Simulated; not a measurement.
## Re(0001) with 2 layers of random Re-Mo, 2x2: scattering by chemical disorder

How strongly does chemical disorder scatter in Re(0001) with 2 layers of random Re-Mo, 2x2?

Method: plane-wave DFT, PBE, PAW files; ballistic transport by layer matching (Landauer), zero bias; PAW set soft_1.

### 1. The structure

The cell holds 48 atoms: 46 Re and 2 Mo. Cell: a = 5.522 Å, b = 5.522 Å, c = 26.749 Å, α = 90.0°, β = 90.0°, γ = 120.0°. It derives from Re. Regions: lead, 40 atoms (40 Re); scattering region, 8 atoms (6 Re and 2 Mo). The structure is stacked along c, and the current runs across the ab planes.

### 2. With 2 alloy layers

In 2 layers a share of 0.25 of the sites is given to Mo at random. The layers about the cell's end stay perfect and serve as the lead. Energies from -0.05 to 0.05 eV in steps of 0.05 eV are too few for the program's thermal sum, so it prints no conductance; for a metal the transmission near the Fermi level serves, at a fraction of the cost.

Contents of input.yaml:

```yaml
crystal:
  lattice:
    - [5.5216, 0.0, 0.0]
    - [-2.7608, 4.7818458695, 0.0]
    - [0.0, 0.0, 26.7492]
  atoms:
    - { symbol: Re, position: [0.1666666667, 0.3333333333, 0.0416666667] }
    - { symbol: Re, position: [0.1666666667, 0.8333333333, 0.0416666667] }
    - { symbol: Re, position: [0.6666666667, 0.3333333333, 0.0416666667] }
    - { symbol: Re, position: [0.6666666667, 0.8333333333, 0.0416666667] }
    - { symbol: Re, position: [0.3333333333, 0.1666666667, 0.125] }
    - { symbol: Re, position: [0.3333333333, 0.6666666667, 0.125] }
    - { symbol: Re, position: [0.8333333333, 0.1666666667, 0.125] }
    - { symbol: Re, position: [0.8333333333, 0.6666666667, 0.125] }
    - { symbol: Re, position: [0.1666666667, 0.3333333333, 0.2083333333] }
    - { symbol: Re, position: [0.1666666667, 0.8333333333, 0.2083333333] }
    - { symbol: Re, position: [0.6666666667, 0.3333333333, 0.2083333333] }
    - { symbol: Re, position: [0.6666666667, 0.8333333333, 0.2083333333] }
    - { symbol: Re, position: [0.3333333333, 0.1666666667, 0.2916666667] }
    - { symbol: Re, position: [0.3333333333, 0.6666666667, 0.2916666667] }
    - { symbol: Re, position: [0.8333333333, 0.1666666667, 0.2916666667] }
    - { symbol: Re, position: [0.8333333333, 0.6666666667, 0.2916666667] }
    - { symbol: Re, position: [0.1666666667, 0.3333333333, 0.375] }
    - { symbol: Re, position: [0.1666666667, 0.8333333333, 0.375] }
    - { symbol: Re, position: [0.6666666667, 0.3333333333, 0.375] }
    - { symbol: Re, position: [0.6666666667, 0.8333333333, 0.375] }
    - { symbol: Re, position: [0.3333333333, 0.1666666667, 0.4583333333] }
    - { symbol: Re, position: [0.3333333333, 0.6666666667, 0.4583333333] }
    - { symbol: Re, position: [0.8333333333, 0.1666666667, 0.4583333333] }
    - { symbol: Re, position: [0.8333333333, 0.6666666667, 0.4583333333] }
    - { symbol: Re, position: [0.1666666667, 0.3333333333, 0.5416666667] }
    - { symbol: Re, position: [0.1666666667, 0.8333333333, 0.5416666667] }
    - { symbol: Mo, position: [0.6666666667, 0.3333333333, 0.5416666667] }
    - { symbol: Mo, position: [0.6666666667, 0.8333333333, 0.5416666667] }
    - { symbol: Re, position: [0.3333333333, 0.1666666667, 0.625] }
    - { symbol: Re, position: [0.3333333333, 0.6666666667, 0.625] }
    - { symbol: Re, position: [0.8333333333, 0.1666666667, 0.625] }
    - { symbol: Re, position: [0.8333333333, 0.6666666667, 0.625] }
    - { symbol: Re, position: [0.1666666667, 0.3333333333, 0.7083333333] }
    - { symbol: Re, position: [0.1666666667, 0.8333333333, 0.7083333333] }
    - { symbol: Re, position: [0.6666666667, 0.3333333333, 0.7083333333] }
    - { symbol: Re, position: [0.6666666667, 0.8333333333, 0.7083333333] }
    - { symbol: Re, position: [0.3333333333, 0.1666666667, 0.7916666667] }
    - { symbol: Re, position: [0.3333333333, 0.6666666667, 0.7916666667] }
    - { symbol: Re, position: [0.8333333333, 0.1666666667, 0.7916666667] }
    - { symbol: Re, position: [0.8333333333, 0.6666666667, 0.7916666667] }
    - { symbol: Re, position: [0.1666666667, 0.3333333333, 0.875] }
    - { symbol: Re, position: [0.1666666667, 0.8333333333, 0.875] }
    - { symbol: Re, position: [0.6666666667, 0.3333333333, 0.875] }
    - { symbol: Re, position: [0.6666666667, 0.8333333333, 0.875] }
    - { symbol: Re, position: [0.3333333333, 0.1666666667, 0.9583333333] }
    - { symbol: Re, position: [0.3333333333, 0.6666666667, 0.9583333333] }
    - { symbol: Re, position: [0.8333333333, 0.1666666667, 0.9583333333] }
    - { symbol: Re, position: [0.8333333333, 0.6666666667, 0.9583333333] }
kpoints:
  mp_grid: { grid: [5, 5, 1] }
hamiltonian:
  xc: pbe
  pseudopotentials: { kind: paw, paw: { folder: soft_1 } }
scf:
  occupations: { method: fermi_dirac, width: 0.1 }
output:
  transmission:
    leads: [[0, 8]]
    kmesh: [10, 10]
    e_range: [-0.05, 0.05]
    de: 0.05
  write_potential: true
  write_density: true
  volumetric_format: npy
```

The run is started by

```
$ dft run input.yaml --threads 4 --pin off --max-ram 15360MiB --backend cpu --events-out ev --progress --plain --runs-dir out
```

Numbers of over 12 decimals in the logs are rounded to 6 here.

Output:

```text
Engine: dft, x86_64-unknown-linux-gnu
Pseudopotentials: kind: paw
Pseudopotential: Re, paw, valence charge 15, recommended cutoff 420 eV (normal), soft_1/Re.paw
Pseudopotential: Mo, paw, valence charge 14, recommended cutoff 420 eV (normal), soft_1/Mo.paw
Functional definition: PBE
  parameter kappa = 0.804
  parameter beta = 0.066725
  exchange = pbe_x(kappa = kappa, mu = beta*pi^2/3)
  correlation = pbe_c(beta = beta)
Crystal: 48 atoms, lattice volume = 706.271 Å³
Basis set: ecut = 420 eV, 13787 PW (Γ)
Bands: 431, of which v1, the nominal top of the filled ones, is band 359 counted from 1 (358 counted from 0)
Symmetry: 8 space group operations
Space group: Pmm2 (ITA 25), of the structure as read, at distance tolerance 8.9e-5 Å
k-points: 9 of 25 (time reversal used)
Non-local potential: Re, projectors of the file, l = 0: 3, l = 1: 2, l = 2: 2, l = 3: 1
Non-local potential: Mo, projectors of the file, l = 0: 3, l = 1: 2, l = 2: 2, l = 3: 1
PAW form: soft (Blöchl's): semilocal exchange-correlation on the pseudo side does not see the compensation charge
PAW one-centre angular grid: Re, 590 points (default); XC on 64 Gauss nodes
PAW one-centre angular grid: Mo, 590 points (default); XC on 64 Gauss nodes
Initial density: superposition of atomic densities (chi_scale 0.1, normalization cell, long waves of neutral atoms (reshape's long-wave potential 2.18 eV rms, cloud 3.05 Å wide))
Initial wavefunctions: pseudopotential atomic-orbital guess
Functional: x = pbe(κ = 0.804, μ = 0.219515), c = pbe(β = 0.066725)
SCF iter   1: F=—  HF=-509915.120054 eV  |F-HF|=—  |Δ(HF+E_count)|=         —  Δρ=7.80e-2  dr2=1.86e2  ethr=3.10e-3  ⟨swp⟩=5.0  Hψ=11712  notcnv=0
preconditioner: auto → Kerker (q_TF=auto, 2.736 Å⁻¹)  [metal: Δε(μ)=0.012 eV  Ē_g=5.657 eV  σ=0.100 eV  W_gap=0.03  n_scr=268 (ndim 8)  ℏωp=25.5 eV  f_vac=0.000  D(μ)=39.44/eV (n_scr^D=380)]
SCF iter   2: F=—  HF=-509903.173255 eV  |F-HF|=—  |Δ(HF+E_count)|=    1.19e1  Δρ=4.22e-2  dr2=4.36e1  ethr=3.10e-3  ⟨swp⟩=2.1  Hψ=6476  notcnv=0  defer=194
SCF iter   3: F=—  HF=-509899.300282 eV  |F-HF|=—  |Δ(HF+E_count)|=    3.87e0  Δρ=1.00e-2  dr2=2.19e0  ethr=3.10e-3  ⟨swp⟩=3.3  Hψ=8678  notcnv=0  defer=194
SCF iter   4: F=—  HF=-509899.249196 eV  |F-HF|=—  |Δ(HF+E_count)|=   5.11e-2  Δρ=5.81e-3  dr2=7.72e-1  ethr=3.05e-4  ⟨swp⟩=2.6  Hψ=7575  notcnv=0  defer=154
SCF iter   5: F=—  HF=-509899.205222 eV  |F-HF|=—  |Δ(HF+E_count)|=   4.40e-2  Δρ=2.58e-3  dr2=1.46e-1  ethr=1.08e-4  ⟨swp⟩=1.7  Hψ=3874  notcnv=0  defer=154
SCF iter   6: F=—  HF=-509899.194957 eV  |F-HF|=—  |Δ(HF+E_count)|=   1.03e-2  Δρ=5.80e-4  dr2=7.26e-3  ethr=2.03e-5  ⟨swp⟩=2.0  Hψ=5279  notcnv=0  defer=154
SCF iter   7: F=—  HF=-509899.194422 eV  |F-HF|=—  |Δ(HF+E_count)|=   5.34e-4  Δρ=1.15e-4  dr2=2.38e-4  ethr=1.01e-6  ⟨swp⟩=2.0  Hψ=5294  notcnv=0  defer=154
SCF iter   8: F=—  HF=-509899.194379 eV  |F-HF|=—  |Δ(HF+E_count)|=   4.35e-5  Δρ=4.30e-6  dr2=3.02e-7  ethr=3.32e-8  ⟨swp⟩=2.3  Hψ=6662  notcnv=0  defer=154
SCF iter   9: F=—  HF=-509899.195967 eV  |F-HF|=—  |Δ(HF+E_count)|=   1.59e-3  Δρ=1.33e-6  dr2=1.93e-8  ethr=1.39e-11  ⟨swp⟩=10.0  Hψ=11401  notcnv=0
SCF iter  10: F=-509899.195967 eV  HF=-509899.195967 eV  |F-HF|=4.07e-10  |Δ(HF+E_count)|=   1.92e-9  Δρ=1.40e-7  dr2=2.64e-10  ethr=2.69e-12  ⟨swp⟩=1.0  Hψ=10597  notcnv=0
SCF 1 converged in 10 iterations: F = -509899.195967 eV  dr2 = 2.64e-10
  greatest PAW one-centre occupation: 1.000 electrons in one spin orbital (limit 2), on the Re atom at site 39 (counted from 0), in its partial waves of l = 0
transmission: 158 of 1550 steps passed
transmission: 311 of 1550 steps passed
[...]
transmission: 1550 of 1550 steps passed
SCF converged after 10 iterations
Free energy (F): -509899.195967 eV
Harris-Foulkes:  -509899.195967 eV  (|F-HF|=4.07e-10)
Internal energy: -509897.830856 eV  (E = F + TS)
E sigma→0 (E₀):  -509898.513412 eV
Entropy (-TS):   -1.365111 eV (-28.440 meV/atom)
Fermi energy:    23.964114 eV
--- Per-component energies (eV) ---
  E_band       = -3324.332585
  E_kinetic    = 24926.283304
  E_local      = -37028.682502  (includes V_loc(G=0)·N_el)
  E_nonlocal   = 3985.472747
  E_hartree    = 12942.709606
  E_xc         = -16764.843447
  E_vxc        = -13798.041594  (∫ρ·V_xc dr)
  E_paw        = -406837.536933  (= ΣΔE_a)
  E_vpaw       = -7294.786894  (= ΣTr[D̂ρ^β])
  E_aug_tail   = 0.002441  (compensation charges beyond the density's cutoff)
  E_ewald      = -91121.236073
  E_smearing   = -1.365111  (= −TS)
  E_closure    = -0.000000  (closes the sum)
  Σ components = -509899.195967   (vs F -509899.195967, Δ=0.00e0)
--- Band table (eV; the first three rows and the last of 9) ---
  k-point 0: bands = [... 355 lower, 24.3910, 24.3994, 24.4423, 24.5980, 24.5989, 24.6356, 24.6562, 24.6607, ... 68 higher]
  k-point 1: bands = [... 355 lower, 24.0199, 24.0928, 24.1100, 24.1812, 24.2864, 24.2913, 24.3185, 24.3395, ... 68 higher]
  k-point 2: bands = [... 355 lower, 23.5617, 23.5855, 23.6217, 23.7916, 23.8008, 23.8732, 23.9429, 23.9583, ... 68 higher]
  k-point 8: bands = [... 355 lower, 23.8243, 23.8491, 23.8549, 23.8567, 23.8741, 23.8899, 23.9219, 24.0143, ... 68 higher]
--- Transmission ---
  basis      : 235 plane waves across, 50 finite elements along
  points     : 31, standing for a mesh of 10 x 10
  energies   : 3 from -0.050000 to 0.050000 eV about the Fermi level, 0.050000 eV apart; the leads are filled to 0.000000 eV, and channels, transmission and decay are at 0.000000 eV
  crystal 0  : Re8, at the sites [0, 8], period 4.4582 Å, over 24.52 Å; its Hamiltonian steps by up to 3.4 meV
    offset         : up to 0.0000 Å between an atom of the period and one for which it stands
    channels       : 5.300000e0 a spin
    conductance    : none, the energies end too early or step too widely for 300 K: set another output.transmission.e_range or a lower de, or, where they end at an eighth of basis.ecutwfc, a higher one
  junction   : crystal 0 to crystal 0, 1.53 to 23.82 Å
    transmission   : 4.592126e0 a spin
    conductance    : none, the energies end too early or step too widely for 300 K: set another output.transmission.e_range or a lower de, or, where they end at an eighth of basis.ecutwfc, a higher one
```

Run time: 3.7 min. Hardware: 4 threads of Intel Xeon Platinum 8375C at 2.90GHz (Ice Lake), shared host; peak memory 6 GiB; 14 min of CPU time.

Numbers from this step:

- free energy: -509899.1960 eV
- energy at zero smearing: -509898.5134 eV
- Fermi energy: 23.96 eV
- cell area: 26.40 Å²
- transmission per spin nearest the Fermi level: 4.592
- open channels per spin nearest the Fermi level: 5.3
- step of the lead's potential: 3.4 meV

Per spin. Table of transmission, zone mean by energy, zero at the Fermi level:

| energy (eV) | transmission, zone mean |
| --- | --- |
| -0.0500 | 4.58 |
| 0.0000 | 4.59 |
| 0.0500 | 4.42 |

Per spin. Table of open channels, zone mean, lead by energy, zero at the Fermi level:

| energy (eV) | open channels, zone mean, lead |
| --- | --- |
| -0.0500 | 5.32 |
| 0.0000 | 5.3 |
| 0.0500 | 5.14 |

Transmission over k1 and k2. At 0.0000 eV from the Fermi level.

Ten even steps from '0' (1.83) to '9' (9.85):
```
2421242222
2220022222
2108980122
2219999122
2428999824
2221999912
2221089801
2222220022
2222242124
2200222002
```
Columns: k1 (b1) from -0.5 to 0.4; rows upwards: k2 (b2) from -0.5 to 0.4.

Open channels over k1 and k2. At 0.0000 eV from the Fermi level.

Ten even steps from '0' (3.0) to '9' (11.0):
```
1310131111
2111111211
2018881021
1118998111
1318989813
1111899811
2120188810
2112111111
1111131013
1100111001
```
Columns: k1 (b1) from -0.5 to 0.4; rows upwards: k2 (b2) from -0.5 to 0.4.

Over the solved energies the transmission per spin lies between 4.42 and 4.59, out of 5.25 channels of the lead on average (up to 5.32).

### 3. With 6 alloy layers

In 6 layers a share of 0.25 of the sites is given to Mo at random. A fresh draw is used; the growth of the resistance with length is what counts.

System of this step: Re(0001) with 6 layers of random Re-Mo, 2x2. The cell holds 64 atoms: 58 Re and 6 Mo. Cell: a = 5.522 Å, b = 5.522 Å, c = 35.666 Å, α = 90.0°, β = 90.0°, γ = 120.0°. It derives from Re. Regions: lead, 40 atoms (40 Re); scattering region, 24 atoms (18 Re and 6 Mo). The structure is stacked along c, and the current runs across the ab planes.

Contents of input.yaml:

```yaml
crystal:
  lattice:
    - [5.5216, 0.0, 0.0]
    - [-2.7608, 4.7818458695, 0.0]
    - [0.0, 0.0, 35.6656]
  atoms:
    - { symbol: Re, position: [0.1666666667, 0.3333333333, 0.03125] }
    - { symbol: Re, position: [0.1666666667, 0.8333333333, 0.03125] }
    - { symbol: Re, position: [0.6666666667, 0.3333333333, 0.03125] }
    - { symbol: Re, position: [0.6666666667, 0.8333333333, 0.03125] }
    - { symbol: Re, position: [0.3333333333, 0.1666666667, 0.09375] }
    - { symbol: Re, position: [0.3333333333, 0.6666666667, 0.09375] }
    - { symbol: Re, position: [0.8333333333, 0.1666666667, 0.09375] }
    - { symbol: Re, position: [0.8333333333, 0.6666666667, 0.09375] }
    - { symbol: Re, position: [0.1666666667, 0.3333333333, 0.15625] }
    - { symbol: Re, position: [0.1666666667, 0.8333333333, 0.15625] }
    - { symbol: Re, position: [0.6666666667, 0.3333333333, 0.15625] }
    - { symbol: Re, position: [0.6666666667, 0.8333333333, 0.15625] }
    - { symbol: Re, position: [0.3333333333, 0.1666666667, 0.21875] }
    - { symbol: Re, position: [0.3333333333, 0.6666666667, 0.21875] }
    - { symbol: Re, position: [0.8333333333, 0.1666666667, 0.21875] }
    - { symbol: Re, position: [0.8333333333, 0.6666666667, 0.21875] }
    - { symbol: Re, position: [0.1666666667, 0.3333333333, 0.28125] }
    - { symbol: Re, position: [0.1666666667, 0.8333333333, 0.28125] }
    - { symbol: Re, position: [0.6666666667, 0.3333333333, 0.28125] }
    - { symbol: Re, position: [0.6666666667, 0.8333333333, 0.28125] }
    - { symbol: Re, position: [0.3333333333, 0.1666666667, 0.34375] }
    - { symbol: Mo, position: [0.3333333333, 0.6666666667, 0.34375] }
    - { symbol: Re, position: [0.8333333333, 0.1666666667, 0.34375] }
    - { symbol: Re, position: [0.8333333333, 0.6666666667, 0.34375] }
    - { symbol: Re, position: [0.1666666667, 0.3333333333, 0.40625] }
    - { symbol: Re, position: [0.1666666667, 0.8333333333, 0.40625] }
    - { symbol: Re, position: [0.6666666667, 0.3333333333, 0.40625] }
    - { symbol: Re, position: [0.6666666667, 0.8333333333, 0.40625] }
    - { symbol: Mo, position: [0.3333333333, 0.1666666667, 0.46875] }
    - { symbol: Re, position: [0.3333333333, 0.6666666667, 0.46875] }
    - { symbol: Re, position: [0.8333333333, 0.1666666667, 0.46875] }
    - { symbol: Re, position: [0.8333333333, 0.6666666667, 0.46875] }
    - { symbol: Mo, position: [0.1666666667, 0.3333333333, 0.53125] }
    - { symbol: Mo, position: [0.1666666667, 0.8333333333, 0.53125] }
    - { symbol: Re, position: [0.6666666667, 0.3333333333, 0.53125] }
    - { symbol: Mo, position: [0.6666666667, 0.8333333333, 0.53125] }
    - { symbol: Mo, position: [0.3333333333, 0.1666666667, 0.59375] }
    - { symbol: Re, position: [0.3333333333, 0.6666666667, 0.59375] }
    - { symbol: Re, position: [0.8333333333, 0.1666666667, 0.59375] }
    - { symbol: Re, position: [0.8333333333, 0.6666666667, 0.59375] }
    - { symbol: Re, position: [0.1666666667, 0.3333333333, 0.65625] }
    - { symbol: Re, position: [0.1666666667, 0.8333333333, 0.65625] }
    - { symbol: Re, position: [0.6666666667, 0.3333333333, 0.65625] }
    - { symbol: Re, position: [0.6666666667, 0.8333333333, 0.65625] }
    - { symbol: Re, position: [0.3333333333, 0.1666666667, 0.71875] }
    - { symbol: Re, position: [0.3333333333, 0.6666666667, 0.71875] }
    - { symbol: Re, position: [0.8333333333, 0.1666666667, 0.71875] }
    - { symbol: Re, position: [0.8333333333, 0.6666666667, 0.71875] }
    - { symbol: Re, position: [0.1666666667, 0.3333333333, 0.78125] }
    - { symbol: Re, position: [0.1666666667, 0.8333333333, 0.78125] }
    - { symbol: Re, position: [0.6666666667, 0.3333333333, 0.78125] }
    - { symbol: Re, position: [0.6666666667, 0.8333333333, 0.78125] }
    - { symbol: Re, position: [0.3333333333, 0.1666666667, 0.84375] }
    - { symbol: Re, position: [0.3333333333, 0.6666666667, 0.84375] }
    - { symbol: Re, position: [0.8333333333, 0.1666666667, 0.84375] }
    - { symbol: Re, position: [0.8333333333, 0.6666666667, 0.84375] }
    - { symbol: Re, position: [0.1666666667, 0.3333333333, 0.90625] }
    - { symbol: Re, position: [0.1666666667, 0.8333333333, 0.90625] }
    - { symbol: Re, position: [0.6666666667, 0.3333333333, 0.90625] }
    - { symbol: Re, position: [0.6666666667, 0.8333333333, 0.90625] }
    - { symbol: Re, position: [0.3333333333, 0.1666666667, 0.96875] }
    - { symbol: Re, position: [0.3333333333, 0.6666666667, 0.96875] }
    - { symbol: Re, position: [0.8333333333, 0.1666666667, 0.96875] }
    - { symbol: Re, position: [0.8333333333, 0.6666666667, 0.96875] }
kpoints:
  mp_grid: { grid: [5, 5, 1] }
hamiltonian:
  xc: pbe
  pseudopotentials: { kind: paw, paw: { folder: soft_1 } }
scf:
  occupations: { method: fermi_dirac, width: 0.1 }
output:
  transmission:
    leads: [[0, 8]]
    kmesh: [10, 10]
    e_range: [-0.05, 0.05]
    de: 0.05
  write_potential: true
  write_density: true
  volumetric_format: npy
```

Output:

```text
[...]
Crystal: 64 atoms, lattice volume = 941.695 Å³
Basis set: ecut = 420 eV, 18377 PW (Γ)
Bands: 573, of which v1, the nominal top of the filled ones, is band 477 counted from 1 (476 counted from 0)
Symmetry: 2 space group operations
[...]
k-points: 9 of 25 (time reversal used)
[...]
SCF iter   1: F=—  HF=-660184.190864 eV  |F-HF|=—  |Δ(HF+E_count)|=         —  Δρ=9.46e-2  dr2=7.39e2  ethr=3.10e-3  ⟨swp⟩=5.0  Hψ=15364  notcnv=0
[...]
SCF iter  11: F=-660153.064135 eV  HF=-660153.064135 eV  |F-HF|=1.16e-10  |Δ(HF+E_count)|=  4.66e-10  Δρ=1.01e-7  dr2=1.25e-10  ethr=1.00e-12  ⟨swp⟩=1.0  Hψ=14187  notcnv=0
SCF 1 converged in 11 iterations: F = -660153.064135 eV  dr2 = 1.25e-10
[...]
transmission: 203 of 2015 steps passed
transmission: 404 of 2015 steps passed
[...]
transmission: 2015 of 2015 steps passed
SCF converged after 11 iterations
Free energy (F): -660153.064135 eV
[...]
Internal energy: -660151.260392 eV  (E = F + TS)
E sigma→0 (E₀):  -660152.162263 eV
Entropy (-TS):   -1.803743 eV (-28.183 meV/atom)
Fermi energy:    23.862876 eV
[...]
--- Band table (eV; the first three rows and the last of 9) ---
  k-point 0: bands = [... 473 lower, 24.3493, 24.3524, 24.3754, 24.4428, 24.4460, 24.6761, 24.8571, 24.8626, ... 92 higher]
  k-point 1: bands = [... 473 lower, 24.0519, 24.0640, 24.0905, 24.1098, 24.1286, 24.1607, 24.1807, 24.2066, ... 92 higher]
  k-point 2: bands = [... 473 lower, 23.5222, 23.5427, 23.6039, 23.6141, 23.6352, 23.6394, 23.6534, 23.7772, ... 92 higher]
  k-point 8: bands = [... 473 lower, 23.7005, 23.7398, 23.7813, 23.7848, 23.7920, 23.8131, 23.8567, 23.8752, ... 92 higher]
--- Transmission ---
  basis      : 235 plane waves across, 65 finite elements along
  points     : 31, standing for a mesh of 10 x 10
[...]
channels       : 5.380000e0 a spin
[...]
junction   : crystal 0 to crystal 0, -0.70 to 30.51 Å
    transmission   : 4.002486e0 a spin
[...]
```

Run time: 6.1 min. Hardware: 4 threads; peak memory 9.3 GiB; 22 min of CPU time.

Numbers from this step:

```yaml
free_energy: -660153.0641 eV
energy_at_zero_smearing: -660152.1623 eV
fermi_energy: 23.86 eV
transmission_per_spin_nearest_the_fermi_level: 4.002
open_channels_per_spin_nearest_the_fermi_level: 5.38
step_of_the_lead_s_potential: 2.1 meV
```

Per spin. Table of transmission, zone mean by energy, zero at the Fermi level:

| energy (eV) | transmission, zone mean |
| --- | --- |
| -0.0500 | 3.82 |
| 0.0000 | 4.00 |
| 0.0500 | 4.01 |

Over the solved energies the transmission per spin lies between 3.82 and 4.01, out of 5.24 channels of the lead on average (up to 5.38).

[end of part 1 of 2]

[Logs are printed without paths, hosts, clocks, repeated set-up lines and the standing remarks that a program may print on its own settings, such as how far it seeks lower states.]

[Hosts, paths, dates, database ids (printed as entryN), source tags and the programs' standing remarks are cut or masked in the printed files.]
